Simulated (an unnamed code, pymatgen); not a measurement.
**Indexing a powder pattern**

The list is the powder pattern of one crystalline phase, taken with neutrons of λ = 2.41 Å. It contains Pt, Ni and Cl.

The pattern is calculated, not measured: kinematic powder neutron diffraction, constant wavelength, bound coherent scattering lengths of natural elements, Lorentz factor 1/(sin² θ cos θ), nuclear scattering alone (pymatgen; isotropic B of 0.33 Å² (Pt), 0.51 Å² (Ni) and 0.51 Å² (Cl)). In this Laue class inequivalent planes fall at the same angle; a line is named by one strong member, which may differ between radiations. Listed are all lines between 5° and 80°, the first 13.

| 2θ (°) | I |
| --- | --- |
| 31.839 | 28.6 |
| 44.201 | 8.4 |
| 47.059 | 1.9 |
| 51.871 | 0.1 |
| 52.980 | 10.1 |
| 54.425 | 100.0 |
| 55.672 | 0.1 |
| 57.942 | 3.4 |
| 66.538 | 10.5 |
| 73.540 | 61.1 |
| 75.808 | 1.6 |
| 77.759 | 8.9 |
| 79.259 | 3.4 |

**Task.** Index the lines, give the cell and say what the absences tell of the space group.

A cell with hexagonal axes accounts for every line: 1/d² = 4(h² + hk + k²)/(3a²) + l²/c². Least squares over the listed lines gives 4/(3a²) = 0.036588 and 1/c² = 0.003806 Å⁻².

```
2θ (°)  1/d² obs     hkl  1/d² calc
31.839   0.05181     012    0.05181
44.201   0.09749     104    0.09748
47.059   0.10976     110    0.10976
51.871   0.13174     015    0.13174
52.980   0.13702     006    0.13702
54.425   0.14402     113    0.14402
55.672   0.15016     021    0.15016
57.942   0.16158     202    0.16158
66.538   0.20725     024    0.20725
73.540   0.24678     116    0.24678
75.808   0.25992     211    0.25992
77.759   0.27134  3 -2 2    0.27134
79.259   0.28017     018    0.28017
```

Cell: a = 6.0367 Å, c = 16.2094 Å; volume 511.6 Å³.

All indices obey -h+k+l=3n, so the lattice is rhombohedrally centred (R). The space group sets no further condition on zones or rows. Absences alone leave R3, R-3, R32, R3m and R-3m; intensities must choose among them.

The lines alone don't give the cell's content. In the model, 3 formula units of NiPtCl6 fill the cell, 21.3 Å³ a site, density 4.54 g/cm³.

The structure behind the pattern is NiPtCl6 in R-3 (no. 148):

| site | atom | x | y | z |
| --- | --- | --- | --- | --- |
| 3a | Pt | 0 | 0 | 0 |
| 3b | Ni | 1/3 | 2/3 | 1/6 |
| 18f | Cl | 0.9949 | 0.6491 | 0.2496 |

A made-up structure: cell and coordinates come from a PBE relaxation of a made-up starting structure.

Measured cost of the runs behind these results (NiPtCl6), all on 4 threads of Arm Neoverse V1, shared host:

| program | run | level | atoms | k-mesh | cutoff | wall time |
| --- | --- | --- | --- | --- | --- | --- |
| pymatgen | neutron powder pattern | – | – | – | – | 1.5 s |
| unnamed code | cell relaxation | PBE, spin-polarised | 8 | 5×5×5 | 420 eV | 52 s |

[Logs are printed without paths, hosts, clocks, repeated set-up lines and the standing remarks that a program may print on its own settings, such as how far it seeks lower states.]

[A formula made up here can match a known compound.]
